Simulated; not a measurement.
Entries from a set of simulations; values are calculated unless marked as measured.

TaBeC: relaxing a made-up structure. Symmetry: P-6m2, No. 187, hexagonal system. The conventional cell has a = 3.088 Å, b = 3.088 Å, c = 3.319 Å, α = 90.00°, β = 90.00°, γ = 120.00°. Nearest to Ta lie 6 C at 2.44 Å and 6 Be at 2.44 Å. C has 3 Be at 1.78 Å and 6 Ta at 2.44 Å nearest. Nearest to Be lie 3 C at 1.78 Å and 6 Ta at 2.44 Å. Farther neighbours are not listed. The calculation used DFT, PBEsol, plane-wave PAW, files of the set soft_1, scalar-relativistic, no spin, cell and ions relaxed at zero pressure; PAW set soft_1 (and 1 further level or step), with cutoff 420 eV, 9×9×8 k-mesh, Fermi-Dirac occupations, smearing width 0.05 eV, PAW set soft 1 in one of its runs. The space group, relaxed is P-6m2 and the conventional cell is a = 3.088, b = 3.088, c = 3.319 Å; α = 90.0°, β = 90.0°, γ = 120.0°. The volume per atom is 9.14 Å³ (guess 10.78). It took 2 runs, 7.1 s in all on 4 threads of Arm Neoverse V2, shared host (the runs of this entry). TaBeC relaxes to P-6m2 with a = 3.088, b = 3.088 and c = 3.319 Å. The guessed volume was 18 % too large. Bands cross the Fermi level, so it is a metal or semimetal at this level. The electron count is odd, which forces that without spin polarisation or a larger cell. Spin-orbit coupling is left out, which can matter for elements this heavy. The runs have no spin, and magnetism wasn't tested.

[Hosts, paths, dates, database ids (printed as entryN), source tags and the programs' standing remarks are cut or masked in the printed files.]
